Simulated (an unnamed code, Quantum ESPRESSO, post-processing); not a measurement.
# From contact to tunnelling: vacuum gaps between two Cu(111) faces, part 2 of 2

Wanted: T at the Fermi level along a series, and its decay constant, for vacuum gaps between two Cu(111) faces.

Quantum ESPRESSO 7.5; plane-wave DFT, PBE, PseudoDojo norm-conserving pseudopotentials; cross-check by the unnamed code with PAW datasets.

So far. Step 9 (The open system, 6.5 Å): T goes from 0.0136 to 0.00190, a factor of 7.2. Step 10 (Cross-check with the unnamed code, 6.5 Å): the unnamed code finds T = 0.00186 against pwcond's 0.00190.

In doubt: a PseudoDojo file used here is known to give poor structures and forces (steps 2, 11, 12), which bears on pressures, cells, forces and phonons.

## (11) SCF with pw.x, 7.5 Å

Level of this step: plane-wave DFT, PBE, PseudoDojo norm-conserving pseudopotentials (Quantum ESPRESSO 7.5).

Contents of j3.scf.in:

```
&control
  prefix = 'j3.scf'
  outdir = './out'
  pseudo_dir = './pseudo'
  calculation = 'scf'
  tprnfor = .true.
/
&system
  ibrav = 0
  nat = 12
  ntyp = 1
  ecutwfc = 84
  ecutrho = 336
  occupations = 'smearing'
  smearing = 'mv'
  degauss = 0.01
/
&electrons
  conv_thr = 1e-07
  mixing_beta = 0.25
  electron_maxstep = 120
  mixing_mode = 'local-TF'
/
ATOMIC_SPECIES
  Cu  63.5460  Cu.dojo-sr-pbe-0.4.1-standard.upf
CELL_PARAMETERS angstrom
  2.57386868351903 0.00000000000000 0.00000000000000
  1.28693434175952 2.22903566593269 0.00000000000000
  0.00000000000000 0.00000000000000 30.61710477835262
ATOMIC_POSITIONS crystal
  Cu  0.000000000000 0.000000000000 0.000000000000
  Cu  0.333333333000 0.333333333000 0.068639899006
  Cu  0.666666667000 0.666666667000 0.137279798013
  Cu  0.000000000000 0.000000000000 0.205919697019
  Cu  0.333333333000 0.333333333000 0.274559596025
  Cu  0.666666667000 0.666666667000 0.343199495031
  Cu  0.000000000000 0.000000000000 0.588160605962
  Cu  0.333333333000 0.333333333000 0.656800504969
  Cu  0.666666667000 0.666666667000 0.725440403975
  Cu  0.000000000000 0.000000000000 0.794080302981
  Cu  0.333333333000 0.333333333000 0.862720201987
  Cu  0.666666667000 0.666666667000 0.931360100994
K_POINTS automatic
  11 11 1 0 0 0
```

Launch:

```sh
OMP_NUM_THREADS=1 mpirun -n 4 pw.x -nk 4 -in j3.scf.in > j3.scf.out
```

Read from the output:

- free energy: -61913.0105 eV
- Fermi energy: 13.16 eV

## (12) The open system, 7.5 Å

Contents of j3.cond.in:

```
&inputcond
  outdir = './out'
  prefixt = 'j3.scf'
  tran_file = 'j3.cond.dat'
  bdl = 2.4494897430
  bds = 11.8953639617
  ikind = 1
  ewind = 4.0
  epsproj = 1e-05
  nz1 = 7
  energy0 = 0.4
  denergy = -0.4
/
10
  0.00000000 0.00000000 0.01562500
  0.00000000 0.12500000 0.09375000
  0.00000000 0.25000000 0.09375000
  0.00000000 0.37500000 0.09375000
  0.00000000 0.50000000 0.04687500
  0.12500000 0.25000000 0.09375000
  0.12500000 0.37500000 0.18750000
  0.12500000 0.50000000 0.18750000
  0.25000000 0.50000000 0.09375000
  0.25000000 0.62500000 0.09375000
3
```

Launch:

```sh
OMP_NUM_THREADS=1 mpirun -n 4 pwcond.x -in j3.cond.in > j3.cond.out
```

Read from the output:

```
lead channels at the Fermi level, one spin : 0.8906
transmission at the Fermi level, one spin  : 2.35e-4
conductance                                : 2.35e-4 G₀
```

Per spin; mean over the k mesh across the current. Table of transmission, zone mean by energy, zero at the Fermi level:

| energy (eV) | transmission, zone mean |
| --- | --- |
| -0.400 | 1.1e-4 |
| 0.000 | 2.4e-4 |
| 0.400 | 5.2e-4 |

T goes from 0.00190 to 2.4e-4, a factor of 8.1.

## (13) Cross-check with the unnamed code, 7.5 Å

Level of this step: plane-wave DFT, PBE, unnamed-code PAW (unnamed code).

Contents of input.yaml:

```yaml
crystal:
  lattice:
    - [2.5738686835, 0.0, 0.0]
    - [1.2869343418, 2.2290356659, 0.0]
    - [0.0, 0.0, 30.6171047784]
  atoms:
    - { symbol: Cu, position: [0.0, 0.0, 0.0] }
    - { symbol: Cu, position: [0.333333333, 0.333333333, 0.068639899] }
    - { symbol: Cu, position: [0.666666667, 0.666666667, 0.137279798] }
    - { symbol: Cu, position: [0.0, 0.0, 0.205919697] }
    - { symbol: Cu, position: [0.333333333, 0.333333333, 0.274559596] }
    - { symbol: Cu, position: [0.666666667, 0.666666667, 0.343199495] }
    - { symbol: Cu, position: [0.0, 0.0, 0.588160606] }
    - { symbol: Cu, position: [0.333333333, 0.333333333, 0.656800505] }
    - { symbol: Cu, position: [0.666666667, 0.666666667, 0.725440404] }
    - { symbol: Cu, position: [0.0, 0.0, 0.794080303] }
    - { symbol: Cu, position: [0.333333333, 0.333333333, 0.862720202] }
    - { symbol: Cu, position: [0.666666667, 0.666666667, 0.931360101] }
kpoints:
  mp_grid: { grid: [11, 11, 1] }
hamiltonian:
  xc: pbe
scf:
  occupations: { method: fermi_dirac, width: 0.1 }
  convergence: { dr2_threshold: 1.0e-08 }
output:
  transmission: { leads: [[0, 3]], e_range: [-0.4, 0.4], de: 0.4, kmesh: [8, 8] }
  write_potential: true
  write_density: true
  volumetric_format: npy
  elf: true
```

Launch:

```sh
dft run input.yaml --threads 4 --pin off --max-ram 10240MiB --backend cpu --events-out ev --progress --plain --runs-dir out
```

It took 12 s on 4 threads; peak memory 0.99 GiB.

This step gave:

```
free energy                                  : -79501.2226 eV
energy at zero smearing                      : -79501.1690 eV
smearing term TS                             : 0.1073 eV
Fermi energy                                 : 12.68 eV
transmission at the Fermi level, one spin    : 2.31e-4
lead channels at the Fermi level, one spin   : 0.7969
step of the lead's Hamiltonian over a period : 1133 meV
```

Per spin; mean over the k mesh across the current. Table of transmission, zone mean by energy, zero at the Fermi level:

| energy (eV) | transmission, zone mean |
| --- | --- |
| -0.400 | 1.1e-4 |
| 0.000 | 2.3e-4 |
| 0.400 | 3.7e-4 |

The unnamed code finds T = 2.3e-4 against pwcond's 2.4e-4.

## (14) The series side by side

All levels:

| level | T by pwcond | T by the unnamed code | lead channels |
| --- | --- | --- | --- |
| 4.5 Å | 0.08579 | 0.08944 | 0.8906 |
| 5.5 Å | 0.01358 | 0.01411 | 0.8906 |
| 6.5 Å | 0.001896 | 0.00186 | 0.8906 |
| 7.5 Å | 2.35e-4 | 2.31e-4 | 0.8906 |

## (15) The arithmetic

For the narrowest barrier, the Landauer sum over the mesh, Σ w T = 0.0938 × 0.497 + 0.0938 × 0.157 + 0.0938 × 0.112 + … = 0.08579.

G = 0.0858 × 77.48 µS = 6.65 µS a cell. Times the area of 5.737 Å², the resistance-area product is A/G = 8.63 fΩ m², the leads' contact resistance included.

Free electrons at 1 an atom (3 atoms in 36.2 Å³) have k_F = 1.349 1/Å and offer A k_F²/4π = 0.83 channels per spin; the lead has 0.89 on this mesh.

κ = ln(T₁/T₂)/(2Δd) = ln(0.001896/0.0002354)/(2 × 1 Å) = 1.04 1/Å.

## (16) Outcome

```json
{
  "conductance a cell at 4.5 Å": "0.0858 G₀",
  "conductance a cell at 5.5 Å": "0.0136 G₀",
  "conductance a cell at 6.5 Å": "0.00190 G₀",
  "conductance a cell at 7.5 Å": "2.4e-4 G₀",
  "fall of ln T per Å over the last interval": "2.09"
}
```

In words: The conductance goes from 0.0858 G₀ at 4.5 Å to 2.4e-4 G₀ at 7.5 Å (PBE, PseudoDojo norm-conserving). Interval by interval ln T falls by 1.84, 1.97 and 2.09 per Å. The last interval gives κ = 1.04 1/Å in T ∝ exp(−2κd), an apparent barrier of (κ/0.512)² = 4.1 eV. The unnamed code follows the series within a factor of 1.04. Points with over 2.5 times the mean carry up to 82 % of T, so the means lean on few points, and the mesh was not tested. The geometries are as built, not relaxed, and the leads are short. Semilocal functionals lack the image potential in a vacuum gap. A file of the PseudoDojo norm-conserving set has a known flaw or wants a higher cutoff, so those values deserve less trust.

[Logs are printed without paths, hosts, clocks, repeated set-up lines and the standing remarks that a program may print on its own settings, such as how far it seeks lower states.]

[Hosts, paths, dates, database ids (printed as entryN), source tags and the programs' standing remarks are cut or masked in the printed files.]

[Maps of the electrostatic potential energy from the unnamed code leave out the sawtooth potential of an applied field or a dipole correction, so their vacuum need not be flat; planar profiles and work functions include it.]
